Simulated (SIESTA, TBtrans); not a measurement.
# Green-function transport: 21 atomic layers of GaP(001), P-terminated, between Fe(100) leads (relaxed at zero bias, lead layers held), part 2 of 4

A study of how the conductance of 21 atomic layers of GaP(001), P-terminated, between Fe(100) leads (relaxed at zero bias, lead layers held) changes with the level of theory. The current runs along the third cell vector; the first and last atoms are layers of the leads.

SIESTA 5.4.2 and TBtrans 5.4.2; PBE, numerical atomic orbitals (DZP), PseudoDojo norm-conserving files converted to PSML; other levels are named step by step (the session's first sound run).

So far. Step 2 (Relaxing the channel): The path lists 10 of the run's 15 geometries, picked evenly, with step numbers rebuilt afterwards that can be off by one. From the first geometry to the last the energy changes by -0.899 eV. Step 3 (Bulk run of the lead): SIESTA lists orbital radii in bohr. The longest on the lead's atoms, 6.58 bohr, is 3.48 Å, so two such orbitals overlap up to 6.96 Å; the nearest atoms of layers two apart are 10.11 Å apart.

## Step 4: Self-consistent junction, 0 V, case PBE, DZP, periodic

This step: PBE, numerical atomic orbitals (DZP), PseudoDojo norm-conserving files converted to PSML; periodic run of the junction (SIESTA 5.4.2).

System of this step: 21 atomic layers of GaP(001), P-terminated, between Fe(100) leads as built, then relaxed. The cell holds 55 atoms: 34 Fe, 11 P and 10 Ga. Its edges and angles: a = 4.002 Å, b = 4.002 Å, c = 52.411 Å, α = 90.0°, β = 90.0°, γ = 90.0°. Regions: left electrode layer, 12 atoms (12 Fe); scattering region, 31 atoms (10 Fe, 11 P and 10 Ga); right electrode layer, 12 atoms (12 Fe). The structure's axis is c.

The junction runs as a periodic cell, and its Hamiltonian is saved for the transmission.

DEV.fdf

```
SystemLabel DEV
NumberOfAtoms 55
NumberOfSpecies 3
%block ChemicalSpeciesLabel
  1 26 Fe
  2 15 P
  3 31 Ga
%endblock ChemicalSpeciesLabel
LatticeConstant 1.0 Ang
%block LatticeVectors
  4.002224 0.000000 0.000000
  0.000000 4.002224 0.000000
  0.000000 0.000000 52.410825
%endblock LatticeVectors
AtomicCoordinatesFormat Ang
%block AtomicCoordinatesAndAtomicSpecies
  0.000000 0.000000 0.707500 1
  2.001112 2.001112 0.707500 1
  2.001112 0.000000 2.122500 1
  0.000000 2.001112 2.122500 1
  0.000000 0.000000 3.537500 1
  2.001112 2.001112 3.537500 1
  2.001112 0.000000 4.952500 1
  0.000000 2.001112 4.952500 1
  0.000000 0.000000 6.367500 1
  2.001112 2.001112 6.367500 1
  2.001112 0.000000 7.782500 1
  0.000000 2.001112 7.782500 1
  0.000000 -0.000000 9.221185 1
  2.001112 2.001112 9.236239 1
  2.001112 0.000000 10.694784 1
  -0.000000 2.001112 10.636313 1
  0.000000 -0.000000 11.734815 2
  2.001112 0.000000 13.353508 3
  2.001112 2.001112 14.712079 2
  0.000000 2.001112 16.085854 3
  -0.000000 -0.000000 17.436291 2
  2.001112 -0.000000 18.782839 3
  2.001112 2.001112 20.124747 2
  -0.000000 2.001112 21.466848 3
  0.000000 -0.000000 22.809902 2
  2.001112 0.000000 24.153480 3
  2.001112 2.001112 25.497470 2
  0.000000 2.001112 26.841536 3
  -0.000000 -0.000000 28.185256 2
  2.001112 0.000000 29.528512 3
  2.001112 2.001112 30.870593 2
  0.000000 2.001112 32.212542 3
  0.000000 0.000000 33.559207 2
  2.001112 -0.000000 34.909942 3
  2.001112 2.001112 36.283492 2
  0.000000 2.001112 37.641915 3
  -0.000000 0.000000 39.257299 2
  2.001112 -0.000000 40.348818 1
  0.000000 2.001112 40.297274 1
  -0.000000 -0.000000 41.772158 1
  2.001112 2.001112 41.749740 1
  2.001112 -0.000000 43.192554 1
  0.000000 2.001112 43.201296 1
  0.000000 0.000000 44.628325 1
  2.001112 2.001112 44.628325 1
  2.001112 0.000000 46.043325 1
  0.000000 2.001112 46.043325 1
  0.000000 0.000000 47.458325 1
  2.001112 2.001112 47.458325 1
  2.001112 0.000000 48.873325 1
  0.000000 2.001112 48.873325 1
  0.000000 0.000000 50.288325 1
  2.001112 2.001112 50.288325 1
  2.001112 0.000000 51.703325 1
  0.000000 2.001112 51.703325 1
%endblock AtomicCoordinatesAndAtomicSpecies
%block DM.InitSpin
  1 2.50
  2 2.50
  3 2.50
  4 2.50
  5 2.50
  6 2.50
  7 2.50
  8 2.50
  9 2.50
  10 2.50
  11 2.50
  12 2.50
  13 2.50
  14 2.50
  15 2.50
  16 2.50
  38 2.50
  39 2.50
  40 2.50
  41 2.50
  42 2.50
  43 2.50
  44 2.50
  45 2.50
  46 2.50
  47 2.50
  48 2.50
  49 2.50
  50 2.50
  51 2.50
  52 2.50
  53 2.50
  54 2.50
  55 2.50
%endblock DM.InitSpin
XC.Functional GGA
XC.Authors PBE
PAO.BasisSize DZP
PAO.EnergyShift 0.01 Ry
PAO.SplitNorm 0.15
Mesh.Cutoff 300 Ry
ElectronicTemperature 300 K
Spin polarized
MaxSCFIterations 200
SCF.MustConverge true
SCF.DM.Tolerance 0.0001
SCF.H.Tolerance 0.001 eV
SCF.Mixer.Method Pulay
SCF.Mixer.Weight 0.05
SCF.Mixer.History 10
WriteMullikenPop 1
%block kgrid.MonkhorstPack
  6 0 0 0.0
  0 6 0 0.0
  0 0 2 0.0
%endblock kgrid.MonkhorstPack
%block TS.Elecs
  Left
  Right
%endblock TS.Elecs
%block TS.Elec.Left
  HS ELEC.TSHS
  DM-init bulk
  chemical-potential Left
  semi-inf-direction -A3
  electrode-position 1
  bulk true
  Eta 0.0001 eV
  Out-of-core false
  tbt.Out-of-core false
%endblock TS.Elec.Left
%block TS.Elec.Right
  HS ELEC.TSHS
  DM-init bulk
  chemical-potential Right
  semi-inf-direction +A3
  electrode-position end -1
  bulk true
  Eta 0.0001 eV
  Out-of-core false
  tbt.Out-of-core false
%endblock TS.Elec.Right
%block TS.ChemPots
  Left
  Right
%endblock TS.ChemPots
%block TS.ChemPot.Left
  mu V/2
  contour.eq
    begin
      C-Left
      T-Left
    end
%endblock TS.ChemPot.Left
%block TS.Contour.C-Left
  part circle
  from -110.0 eV + V/2 to -10 kT + V/2
  points 40
  method g-legendre
%endblock TS.Contour.C-Left
%block TS.Contour.T-Left
  part tail
  from prev to inf
  points 10
  method g-fermi
%endblock TS.Contour.T-Left
%block TS.ChemPot.Right
  mu -V/2
  contour.eq
    begin
      C-Right
      T-Right
    end
%endblock TS.ChemPot.Right
%block TS.Contour.C-Right
  part circle
  from -110.0 eV - V/2 to -10 kT - V/2
  points 40
  method g-legendre
%endblock TS.Contour.C-Right
%block TS.Contour.T-Right
  part tail
  from prev to inf
  points 10
  method g-fermi
%endblock TS.Contour.T-Right
TS.Elecs.Neglect.Principal true
TS.Contours.Eq.Pole 2.5 eV
%block TS.Contours.nEq
  neq
%endblock TS.Contours.nEq
%block TS.Contour.nEq.neq
  part line
  from -|V|/2 - 5 kT to |V|/2 + 5 kT
  delta 0.02 eV
  method mid-rule
%endblock TS.Contour.nEq.neq
SaveElectrostaticPotential true
DM.UseSaveDM true
SolutionMethod diagon
TS.HS.Save true
```

Run with:

```
OMP_NUM_THREADS=1 mpirun -n 4 siesta DEV.fdf > periodic.scf0.out
```

The program printed:

```text
[set-up: chosen lines alone; mixer, timer, moment and ruler lines and repeats of a warning are left out throughout]
                           *  WELCOME TO SIESTA  *
reinit: Reading from file DEV.fdf
reinit: System Label: DEV
Semicore shell(s) with  8 electrons included in the valence for Fe
Semicore shell(s) with 10 electrons included in the valence for Ga
# WARNING: This information might be incomplete!
siesta: System type = bulk
initatomlists: Number of atoms, orbitals, and projectors:     55   969   990
redata: Spin configuration                          = collinear
redata: Mesh Cutoff                                 =   300.0000 Ry
redata: Max. number of SCF Iter                     =      200
Total number of electrons:   729.000000
siesta: k-grid: Number of k-points = 46
Attempting to read DM from file... Failed...
InitMesh: MESH = 48 x 48 x 576 = 1327104
InitMesh: Mesh cutoff (required, used) =   300.000   333.814 Ry
[...]
iscf     Eharris(eV)        E_KS(eV)     FreeEng(eV)     dDmax    Ef(eV) dHmax(eV)
   scf:    1  -137336.733613  -138357.442458  -138357.534875  0.753933 -2.352467147.721508
   scf:    2   242437.996404   -15598.299683   -15598.396404  0.946089 -5.568692**********
   scf:    3  -114622.208996  -137293.620870  -137293.726661  0.973545 -2.801920333.039290
   scf:    4  -139015.876753  -138685.394191  -138685.460937  0.272622 -2.874614 60.230735
   scf:    5  -138239.903789  -138570.230224  -138570.307587  0.124869 -2.983858113.562272
   scf:    6  -138683.300513  -138732.911700  -138732.988249  0.088998 -3.055001 29.725528
   scf:    7  -138760.427643  -138754.255579  -138754.328602  0.052504 -3.167296 20.603707
   scf:    8  -138766.277304  -138768.898999  -138768.977853  0.068710 -3.409865 17.782452
   scf:    9  -138776.497124  -138781.490158  -138781.580056  0.087016 -3.680885 24.495606
   scf:   10  -138811.067690  -138801.038968  -138801.128858  0.068278 -4.073808 14.850027
   scf:   11  -138805.859576  -138804.618968  -138804.709603  0.019715 -4.128861  5.728762
   scf:   12  -138805.148134  -138804.942418  -138805.033404  0.004994 -4.142890  4.890624
[... 44 further cycles ...]
   scf:   57  -138805.751695  -138805.751689  -138805.837253  0.000020 -4.127187  0.002763
   scf:   58  -138805.751701  -138805.751695  -138805.837255  0.000029 -4.127188  0.002479
   scf:   59  -138805.751740  -138805.751717  -138805.837258  0.000089 -4.127195  0.002208
   scf:   60  -138805.751721  -138805.751719  -138805.837258  0.000007 -4.127186  0.002406
   scf:   61  -138805.751712  -138805.751715  -138805.837258  0.000057 -4.127168  0.002172
   scf:   62  -138805.751737  -138805.751726  -138805.837259  0.000043 -4.127167  0.001604
   scf:   63  -138805.751825  -138805.751775  -138805.837263  0.000167 -4.127173  0.001943
   scf:   64  -138805.751783  -138805.751779  -138805.837264  0.000053 -4.127141  0.001765
   scf:   65  -138805.751868  -138805.751823  -138805.837267  0.000178 -4.127170  0.001463
   scf:   66  -138805.751864  -138805.751843  -138805.837268  0.000088 -4.127189  0.001691
   scf:   67  -138805.751917  -138805.751879  -138805.837269  0.000163 -4.127220  0.000958
   scf:   68  -138805.751899  -138805.751889  -138805.837269  0.000041 -4.127228  0.000881
SCF Convergence by DM+H criterion
max |DM_out - DM_in|         :     0.0000408512
max |H_out - H_in|      (eV) :     0.0008806530
SCF cycle converged after 68 iterations
[...]
siesta: E_KS(eV) =          -138805.7519
[...]
Max    0.308600    constrained
[...]
[... cut ...]
[...]
siesta: Final energy (eV):
siesta:  Band Struct. =  -22300.718855
siesta:       Kinetic =   71151.888708
siesta:       Hartree = 1090661.644189
siesta:         Edftu =       0.000000
siesta:       Eso     =       0.000000
siesta:    Ext. field =       0.000000
siesta:         Exch. =  -21513.310045
siesta:         Corr. =   -1257.484401
siesta:     Bulk bias =       0.000000
siesta:   Exch.-corr. =  -22770.794446
siesta:  Ion-electron =-2253913.654186
siesta:       Ion-ion =  976065.163847
siesta:       Ekinion =       0.000000
siesta: D3 dispersion =       0.000000
siesta:         Total = -138805.751889
siesta:         Fermi =      -4.127228
[...]
WARNING: BASIS_ENTHALPY and BASIS_HARRIS_ENTHALPY files are deprecated. They will be removed in future releases.
[...]
Job completed
Job completed
```

The job ended after 1.7 h (4 MPI ranks of Arm Neoverse V2, shared host; peak memory 2 GiB).

Numbers from this step:

| Quantity | Value |
| --- | --- |
| free energy | -138805.8373 eV |
| Fermi energy | -4.127 eV |
| orbitals | 969 |

Mulliken moment by element, in μB:

```csv
element,atoms,mean,spread (r.m.s.),least,largest
Fe,34,2.23,0.12,1.85,2.39
P,11,-0.02,0.04,-0.12,0.00
Ga,10,-0.01,0.02,-0.05,0.00
```

The atoms farthest from the mean of their element:

```
atom        x, y, z (Å)  Mulliken moment (μB)
Fe39  0.00, 2.00, 40.30                  1.85
Fe15  2.00, 0.00, 10.69                  1.86
Fe13   0.00, 0.00, 9.22                  2.39
Fe40  0.00, 0.00, 41.77                  2.38
Fe42  2.00, 0.00, 43.19                  2.37
Fe14   2.00, 2.00, 9.24                  2.36
Fe41  2.00, 2.00, 41.75                  2.36
Fe12   0.00, 2.00, 7.78                  2.36
```

This run is periodic; the leads' self-energies come in only at the next step. The largest force on an atom between the electrode layers is 0.31 eV/Å.

[end of part 2 of 4]

[Logs are printed without paths, hosts, clocks, repeated set-up lines and the standing remarks that a program may print on its own settings, such as how far it seeks lower states.]

[Hosts, paths, dates, database ids (printed as entryN), source tags and the programs' standing remarks are cut or masked in the printed files.]

[The hand estimate by Mott's formula is printed only where it lies within 25 % of the full integral.]
